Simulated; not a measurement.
# Stack of 1T-IrSe2 under WSi2P4, shifted by a third of the diagonal in a perpendicular field, part 2 of 3

What dipole does a perpendicular field induce in the stack of 1T-IrSe2 under WSi2P4, shifted by a third of the diagonal? A positive field points along +c.

Plane-wave DFT, PBE-D3(BJ), built-in PAW.

So far. Step 2 (Relaxing the slab): The lattice constant a goes from 3.520 to 3.469 Å.

## Step 3: Single point, field 0, start network

A sawtooth potential applies the field, turning back in the middle of the vacuum. With the dipole correction the typed value is the field outside the slab. The induced dipole is small, so the SCF threshold is tight.

The cell differs from the one that the last finished run ended in (c 59.968 → 33.840 Å).

input.yaml

```yaml
crystal:
  lattice:
    - [3.4692864319, 0.0, 0.0]
    - [-1.7346432159, 3.004490183, 0.0]
    - [0.0, 0.0, 33.8399994131]
  atoms:
    - { symbol: Se, position: [0.6666666667, 0.3333333333, 0.2659574514] }
    - { symbol: Ir, position: [0.0, 0.0, 0.3101198083] }
    - { symbol: Se, position: [0.3333333333, 0.6666666667, 0.3521717497] }
    - { symbol: P, position: [0.3333333333, 0.6666666667, 0.4576108977] }
    - { symbol: Si, position: [0.6666666667, 0.3333333333, 0.4877286167] }
    - { symbol: P, position: [0.6666666667, 0.3333333333, 0.5539889802] }
    - { symbol: W, position: [0.3333333333, 0.6666666667, 0.5957998636] }
    - { symbol: P, position: [0.6666666667, 0.3333333333, 0.6376218052] }
    - { symbol: Si, position: [0.6666666667, 0.3333333333, 0.7038780303] }
    - { symbol: P, position: [0.3333333333, 0.6666666667, 0.7340425486] }
kpoints:
  mp_grid: { grid: [18, 18, 1] }
  band_path:
    path: [[0, 0, 0], [0.5, 0, 0], [0.33333333, 0.33333333, 0], [0, 0, 0]]
    npoints: 16
hamiltonian:
  xc: pbe
  dispersion: d3bj
scf:
  occupations: { method: fermi_dirac, width: 0.02585 }
  convergence: { dr2_threshold: 1.0e-10 }
efield:
  axis: 3
  dipole_correction: true
  ramp_position: 0.97
  ramp_width: 0.06
  amplitude: 0
output:
  dos: { projected: true, e_range: [-6, 5] }
  bader: true
  write_potential: true
  write_density: true
  volumetric_format: npy
  elf: true
```

Started as:

```sh
$ dft run input.yaml --threads 4 --pin off --max-ram 12288MiB --backend cpu --events-out ev --progress --plain --runs-dir out
```

Numbers of over 12 decimals in the logs are rounded to 6 here.

What it wrote:

```text
[...]
Crystal: 10 atoms, lattice volume = 352.729 Å³
Basis set: ecut = 420 eV, 6911 PW (Γ)
Bands: 56, of which v1, the nominal top of the filled ones, is band 46 counted from 1 (45 counted from 0)
Symmetry: 6 space group operations
[...]
k-points: 37 of 324 (time reversal used)
[...]
SCF iter   1: F=—  HF=-37558.518942 eV  |F-HF|=—  |Δ(HF+E_count)|=         —  Δρ=5.69e-3  dr2=6.69e-1  ethr=1.77e-3  p=0.001 e·Å  D=4.72e-4 V/Å  ΔV_dip=-0.02 eV  dr2_dipole=3.57e-4  V_vac-E_F(+/−)=4.85/4.87 eV  ⟨swp⟩=10.2  Hψ=10459  notcnv=0  defer=12
efield: sawtooth ramp at fractional position 0.9700 (set: `efield.ramp_position`, or a place that a band, a saddle search or an elastic batch's reference lends), width 0.0600; the density the first Hamiltonian is built on has a dipole p = 0.001 e·Å; the dipole correction subtracts the counter field D = 4.72e-4 V/Å, which shifts the + side's vacuum level by -0.02 eV against the − side's; the planar-averaged density in the ramp window peaks in size at 1.0e-5 e/Å³
[...]
SCF iter   2: F=—  HF=-37560.335020 eV  |F-HF|=—  |Δ(HF+E_count)|=    1.82e0  Δρ=2.48e-2  dr2=1.17e2  ethr=7.35e-4  p=0.221 e·Å  D=1.13e-1 V/Å  ΔV_dip=-3.84 eV  dr2_dipole=9.54e1  V_vac-E_F(+/−)=1.52/5.36 eV  ⟨swp⟩=5.6  Hψ=4313  notcnv=0  defer=138  recentre
[...]
SCF iter  27: F=-37558.450260 eV  HF=-37558.450260 eV  |F-HF|=7.28e-12  |Δ(HF+E_count)|=  3.64e-11  Δρ=6.87e-8  dr2=7.78e-11  ethr=1.00e-12  p=0.017 e·Å  D=8.96e-3 V/Å  ΔV_dip=-0.30 eV  dr2_dipole=6.82e-14  V_vac-E_F(+/−)=4.87/5.17 eV  ⟨swp⟩=13.3  Hψ=5684  notcnv=0
SCF 1 converged in 27 iterations: F = -37558.450260 eV  dr2 = 7.78e-11
[...]
NSCF: frozen V_eff on 49 k-points
efield: sawtooth ramp at fractional position 0.9700 (kept from the solve that this one continues, or follows in the run), width 0.0600; the density the first Hamiltonian is built on has a dipole p = 0.017 e·Å; the dipole correction subtracts the counter field D = 8.96e-3 V/Å, which shifts the + side's vacuum level by -0.30 eV against the − side's; the planar-averaged density in the ramp window peaks in size at 1.0e-5 e/Å³
[...]
SCF converged after 27 iterations
Free energy (F): -37558.450260 eV
[...]
Internal energy: -37558.436498 eV  (E = F + TS)
E sigma→0 (E₀):  -37558.443379 eV
Entropy (-TS):   -0.013762 eV (-1.376 meV/atom)
Fermi energy:    3.241482 eV
Dipole field:    D = 0.008956 V/Å  (p = 0.017459 e·Å, saw-weighted, corrected)
Work function:   Φ+ = 4.8683 eV   Φ− = 5.1714 eV
Levels:          The Fermi level and band energies are counted from a zero that moves with the ramp; work functions are not
[...]
--- Band table (eV; the first three rows and the last of 37) ---
  k-point 0: bands = [... 42 lower, 2.1301, 2.7356, 3.2324, 3.2324, 5.4275, 5.4275, 5.6885, 5.6885, ... 6 higher]
  k-point 1: bands = [... 42 lower, 2.1085, 2.7099, 3.2529, 3.2791, 5.3385, 5.5280, 5.5632, 5.7342, ... 6 higher]
  k-point 2: bands = [... 42 lower, 2.0913, 2.6259, 3.2839, 3.3794, 5.1328, 5.2545, 5.7080, 5.7686, ... 6 higher]
  k-point 36: bands = [... 42 lower, 1.8394, 2.7843, 2.9408, 3.0230, 3.6056, 4.4303, 4.4849, 5.2451, ... 6 higher]
--- Bader charges: 10 sites ---
  site symbol  charge [e]  shift [e]
     0     Se     -0.1111     0.0025
     1     Ir      0.1887     0.0058
     2     Se     -0.0826     0.0033
     3      P     -1.4013     0.0200
     4     Si      1.9007     0.0272
     5      P     -1.0188     0.0094
     6      W      1.0487     0.0043
     7      P     -1.0223     0.0090
     8     Si      1.9048     0.0272
     9      P     -1.4067     0.0203
  estimated error of the sums over rays = 9.6e-4 e
```

The job ended after 57 s (4 threads of Intel Xeon Platinum 8488C (Sapphire Rapids), shared host; peak memory 1.4 GiB).

Reading the cycles: dr2 is the Hartree energy of the density residual (eV), the measure of convergence; HF is the Harris–Foulkes estimate of the energy, which meets the free energy F at convergence.

Numbers from this step:

* energy at zero smearing: -37558.4434 eV
* work function, upper face: 4.868 eV
* work function, lower face: 5.171 eV
* dipole along the normal: 0.01746 e·Å
* step between the vacuum levels: -0.3031 eV

Running mean over a fixed 2.7 Å (it still follows the layers) of the planar mean; the ramp of the sawtooth is left out. The electron's electrostatic potential energy less the Fermi level by z:

```
z (Å)  electron's electrostatic potential energy less the Fermi level (eV)
    4                                                                 5.17
    5                                                                 5.17
    6                                                                 5.12
    7                                                                 4.25
    8                                                                0.909
    9                                                                -4.05
   10                                                                -8.43
   11                                                                -8.48
   12                                                                -4.07
   13                                                                0.740
   14                                                                 1.09
   15                                                                -4.49
   16                                                                -8.47
   17                                                                -6.08
   18                                                                -5.02
   19                                                                -8.29
   20                                                                -10.8
   21                                                                -9.91
   22                                                                -5.12
   23                                                                -5.56
   24                                                                -8.17
   25                                                                -6.29
   26                                                               -0.158
   27                                                                 4.33
   28                                                                 4.84
   29                                                                 4.87
   30                                                                 4.87
```

The density of states has structure finer than the step of the table below, so its rows give means over 0.2 eV, whole bins alone (the curve runs from -6 to 1.99 eV). Peaks (eV: height): -5.42: 11.5, -4.51: 16.3, -3.82: 11.2, -2.86: 11.2, -2.36: 11.4, -2.22: 14.5, -1.92: 13.9.

The density of states by energy, zero at the Fermi level; means over each step:

```
energy (eV)  density of states (states/eV a cell)
       -5.8                                  6.67
       -5.6                                  4.79
       -5.4                                  7.44
       -5.2                                  7.94
       -5.0                                  7.31
       -4.8                                  5.14
       -4.6                                  9.79
       -4.4                                  6.36
       -4.2                                  5.56
       -4.0                                  7.12
       -3.8                                  6.37
       -3.6                                  5.50
       -3.4                                  5.45
       -3.2                                  6.89
       -3.0                                  7.73
       -2.8                                  9.59
       -2.6                                  6.49
       -2.4                                  9.27
       -2.2                                  9.17
       -2.0                                  7.52
       -1.8                                  7.21
       -1.6                                  6.66
       -1.4                                  6.36
       -1.2                                  6.10
       -1.0                                  2.39
       -0.8                                  3.42
       -0.6                                  3.40
       -0.4                                  2.94
       -0.2                                  4.66
        0.0                                  5.77
        0.2                                  1.90
        0.4                                 0.213
        0.6                                 0.572
        0.8                                  1.10
        1.0                                  2.81
        1.2                                  3.48
        1.4                                  7.35
        1.6                                  6.16
        1.8                                  8.29
```

Projected DOS per atom over height of the atomic layer and energy from the Fermi level. Layers: Se Ir Se P Si P W P Si P from below.

Ten even steps from '0' (0.00 states/eV) to '9' (2.49 states/eV), each cell a mean:
```
2322216222
0102219122
0001103011
0000002000
0000000000
6850000000
2820000000
0700003000
1320005100
2521016101
3623022203
1314135316
3422034313
2324144414
1213123213
2212123212
3432112112
4951112111
2621112111
5551133311
2431132311
1122222221
```
Columns: height of the atomic layer (Å) from 9 to 24.8 (not evenly spaced); rows upwards: energy from the Fermi level (eV) from -5.96 to 1.96.

Electronic bands along the path, in eV, zero at the Fermi level:

```
  point  band 43  band 44  band 45  band 46  band 47  band 48  band 49  band 50
      Γ    -1.11    -0.51    -0.01    -0.01     2.19     2.19     2.45     2.45
halfway    -1.34    -1.18     0.00     0.11     1.28     1.46     1.85     2.12
      M    -1.74    -1.35    -1.01    -0.59     0.86     0.96     1.53     1.62
halfway    -1.32    -0.98    -0.60    -0.39     0.88     1.30     1.70     2.02
      K    -1.40    -0.46    -0.30    -0.22     0.36     1.19     1.24     2.00
halfway    -1.43    -1.29    -0.10     0.04     1.50     1.71     1.78     2.05
      Γ    -1.11    -0.51    -0.01    -0.01     2.19     2.19     2.45     2.45
```

Valence density in the ca plane at fractional y = 0.333, with atoms of Se and Si and P within 0.2 Å of it. It is the smooth field of the valence electrons, not physical close to the nuclei.

Ten steps, logarithmic in the rise over the least value, from '0' (0 e/Å³) to '9' (33 e/Å³), each cell a mean:
```
00000001222211111100000000111111111122111122
00000012565311000000000000011111122222211122
00000013798410000000000000011001222101211220
00000013687311000000000000011101222112211221
00000001343211000000000000011111111222111122
00000000111111111110000000111111001111111111
00000000001122222211000000111100000011111111
00000000001122222211000001111100000001112110
00000000011112211110000000111110000111111111
```
Columns run along c (16.0 Å, from fractional 0.17 to 0.64 of the cell), rows up along a (3.5 Å). Atoms in or near the plane, at fractional coordinates: Se at (0.27, 0.67), Si at (0.49, 0.67), P at (0.55, 0.67), P at (0.64, 0.67).

ELF in the ca plane at fractional y = 0.333, with atoms of Se and Si and P within 0.2 Å of it. It is the smooth field of the valence electrons, not physical close to the nuclei.

Ten even steps from '0' (0.00) to '9' (0.93), each cell a mean:
```
00013678877642233443100024578865567788632589
00136899866752111110000001356435898447733674
00146999623652000000000000232246997102533530
00136899734752100000000001243335998104633651
00024789877752122221000012467755787778733688
00001357776532235555310135678874345787422478
00000011233333346777510267777652112343122124
00000000112234347777520268766542001222122112
00000134555333346666410157777763223565222246
```
Columns run along c (16.0 Å, from fractional 0.17 to 0.64 of the cell), rows up along a (3.5 Å). Atoms in or near the plane, at fractional coordinates: Se at (0.27, 0.67), Si at (0.49, 0.67), P at (0.55, 0.67), P at (0.64, 0.67).

Electrostatic potential energy in the ca plane at fractional y = 0.333, with atoms of Se and Si and P within 0.2 Å of it. With pseudopotentials it is smooth inside the atoms' cores, unlike the true potential.

Ten even steps from '0' (-60 eV) to '9' (7 eV), each cell a mean:
```
98767899999999999999988778998778888887789987
86776799999999999999984225885114899841158852
76887699999999999999972003772001799610027730
86776799999999999999973004773002799720037740
97666899999999999999986457887446899864478875
99888999999999999999988888999888888888899998
99999988888899999999888999999999877899999999
99999887888889999999888999999999877899999999
99999988888899999999888999999999888899999999
```
Columns run along c (16.0 Å, from fractional 0.24 to 0.71 of the cell; values clipped at the 3rd and 97th percentile), rows up along a (3.5 Å). Atoms in or near the plane, at fractional coordinates: Se at (0.27, 0.67), Si at (0.49, 0.67), P at (0.55, 0.67), P at (0.64, 0.67), Si at (0.70, 0.67).

The work function of the upper face is 4.87 eV.

## Step 4: Single point, field 0.05 V/Å

input.yaml: that of step 3 with these lines changed.

```diff
@@ -32,6 +32,4 @@
   ramp_width: 0.06
-  amplitude: 0
+  amplitude: 0.05
 output:
-  dos: { projected: true, e_range: [-6, 5] }
-  bader: true
   write_potential: true
@@ -39,2 +37 @@
   volumetric_format: npy
-  elf: true
```

What it wrote:

```text
[...]
Crystal: 10 atoms, lattice volume = 352.729 Å³
Basis set: ecut = 420 eV, 6911 PW (Γ)
Bands: 56, of which v1, the nominal top of the filled ones, is band 46 counted from 1 (45 counted from 0)
Symmetry: 6 space group operations
[...]
k-points: 37 of 324 (time reversal used)
[...]
k-point 0: bands = [... 42 lower, 2.1245, 2.7425, 3.2032, 3.2032, 5.4408, 5.4408, 5.7033, 5.7033, ... 6 higher]
  k-point 1: bands = [... 42 lower, 2.1082, 2.7174, 3.2249, 3.2499, 5.3522, 5.5412, 5.5780, 5.7489, ... 6 higher]
  k-point 2: bands = [... 42 lower, 2.0898, 2.6338, 3.2567, 3.3502, 5.1473, 5.2684, 5.6794, 5.7776, ... 6 higher]
  k-point 36: bands = [... 42 lower, 1.8540, 2.7978, 2.9115, 2.9952, 3.6188, 4.4444, 4.4980, 5.2604, ... 6 higher]
[key lines of the parts left out:]
SCF converged after 28 iterations
Free energy (F): -37558.452366 eV
Fermi energy:    3.212848 eV
Dipole field:    D = 0.034268 V/Å  (p = 0.066798 e·Å, saw-weighted, corrected)
```

Wall time 35 s (4 threads); peak memory 1.3 GiB.

The dipole is 0.0668 e·Å, 0.0493 e·Å from its value without field.

## Step 5: Single point, field -0.05 V/Å

input.yaml: that of step 4 with these lines changed.

```diff
@@ -32,3 +32,3 @@
   ramp_width: 0.06
-  amplitude: 0.05
+  amplitude: -0.05
 output:
```

What it wrote:

```text
[...]
Crystal: 10 atoms, lattice volume = 352.729 Å³
Basis set: ecut = 420 eV, 6911 PW (Γ)
Bands: 56, of which v1, the nominal top of the filled ones, is band 46 counted from 1 (45 counted from 0)
Symmetry: 6 space group operations
[...]
k-points: 37 of 324 (time reversal used)
[...]
k-point 0: bands = [... 42 lower, 2.1363, 2.7289, 3.2621, 3.2621, 5.4132, 5.4132, 5.6735, 5.6735, ... 6 higher]
  k-point 1: bands = [... 42 lower, 2.1097, 2.7025, 3.2815, 3.3088, 5.3236, 5.5137, 5.5482, 5.7192, ... 6 higher]
  k-point 2: bands = [... 42 lower, 2.0936, 2.6180, 3.3117, 3.4090, 5.1164, 5.2411, 5.7372, 5.7564, ... 6 higher]
  k-point 36: bands = [... 42 lower, 1.8247, 2.7702, 2.9707, 3.0511, 3.5918, 4.4155, 4.4709, 5.2295, ... 6 higher]
[key lines of the parts left out:]
SCF converged after 27 iterations
Free energy (F): -37558.450619 eV
Fermi energy:    3.270575 eV
Dipole field:    D = -0.016320 V/Å  (p = -0.031813 e·Å, saw-weighted, corrected)
```

It took 35 s on 4 threads; peak memory 1.3 GiB.

The dipole is -0.0318 e·Å, -0.0493 e·Å from its value without field.

## Step 6: Atoms held, field 0.1 V/Å

input.yaml: that of step 5 with these lines changed.

```diff
@@ -30,5 +30,5 @@
   dipole_correction: true
-  ramp_position: 0.97
-  ramp_width: 0.06
-  amplitude: -0.05
+  ramp_position: 0.9637
+  ramp_width: 0.0689
+  amplitude: 0.1
 output:
```

What it wrote:

```text
[...]
Crystal: 10 atoms, lattice volume = 352.729 Å³
Basis set: ecut = 420 eV, 6911 PW (Γ)
Bands: 56, of which v1, the nominal top of the filled ones, is band 46 counted from 1 (45 counted from 0)
Symmetry: 6 space group operations
[...]
k-points: 37 of 324 (time reversal used)
[...]
k-point 0: bands = [... 42 lower, 2.1221, 2.7520, 3.1771, 3.1771, 5.4556, 5.4556, 5.7202, 5.7202, ... 6 higher]
  k-point 1: bands = [... 42 lower, 2.1111, 2.7273, 3.2001, 3.2238, 5.3672, 5.5558, 5.5951, 5.7659, ... 6 higher]
  k-point 2: bands = [... 42 lower, 2.0914, 2.6443, 3.2326, 3.3242, 5.1622, 5.2853, 5.6539, 5.7878, ... 6 higher]
  k-point 36: bands = [... 42 lower, 1.8708, 2.8130, 2.8852, 2.9707, 3.6338, 4.4601, 4.5129, 5.2776, ... 6 higher]
[key lines of the parts left out:]
SCF converged after 27 iterations
Free energy (F): -37558.456941 eV
Fermi energy:    3.187336 eV
Dipole field:    D = 0.059619 V/Å  (p = 0.116216 e·Å, saw-weighted, corrected)
```

Wall time 35 s (4 threads); peak memory 1.3 GiB.

The dipole is 0.116 e·Å, 0.0988 e·Å from its value without field.

## Step 7: Single point, field 0.2 V/Å

input.yaml: that of step 6 with these lines changed.

```diff
@@ -32,3 +32,3 @@
   ramp_width: 0.0689
-  amplitude: 0.1
+  amplitude: 0.2
 output:
```

What it wrote:

```text
[...]
Crystal: 10 atoms, lattice volume = 352.729 Å³
Basis set: ecut = 420 eV, 6911 PW (Γ)
Bands: 56, of which v1, the nominal top of the filled ones, is band 46 counted from 1 (45 counted from 0)
Symmetry: 6 space group operations
[...]
k-points: 37 of 324 (time reversal used)
[...]
k-point 0: bands = [... 42 lower, 2.1173, 2.7690, 3.1253, 3.1253, 5.4795, 5.4795, 5.7506, 5.7506, ... 6 higher]
  k-point 1: bands = [... 42 lower, 2.1168, 2.7444, 3.1513, 3.1720, 5.3914, 5.5793, 5.6261, 5.7965, ... 6 higher]
  k-point 2: bands = [... 42 lower, 2.0945, 2.6623, 3.1852, 3.2725, 5.1842, 5.3175, 5.6036, 5.8034, ... 6 higher]
  k-point 36: bands = [... 42 lower, 1.9014, 2.8332, 2.8389, 2.9218, 3.6592, 4.4865, 4.5377, 5.2541, ... 6 higher]
[key lines of the parts left out:]
SCF converged after 27 iterations
Free energy (F): -37558.473517 eV
Fermi energy:    3.136632 eV
Dipole field:    D = 0.110484 V/Å  (p = 0.215366 e·Å, saw-weighted, corrected)
```

The job ended after 37 s (4 threads; peak memory 1.3 GiB).

The dipole is 0.215 e·Å, 0.198 e·Å from its value without field.

(Part 2 of 3 ends here.)

[Logs are printed without paths, hosts, clocks, repeated set-up lines and the standing remarks that a program may print on its own settings, such as how far it seeks lower states.]

[Hosts, paths, dates, database ids (printed as entryN), source tags and the programs' standing remarks are cut or masked in the printed files.]

[Maps of the electrostatic potential energy from the program leave out the sawtooth potential of an applied field or a dipole correction, so their vacuum need not be flat; planar profiles and work functions include it.]

[The density of states shown here was stored with 400 of the rows of the run's finer table, so its peaks can read low, often by over a quarter, or be missed, and its means over a window can be off by a tenth or more.]
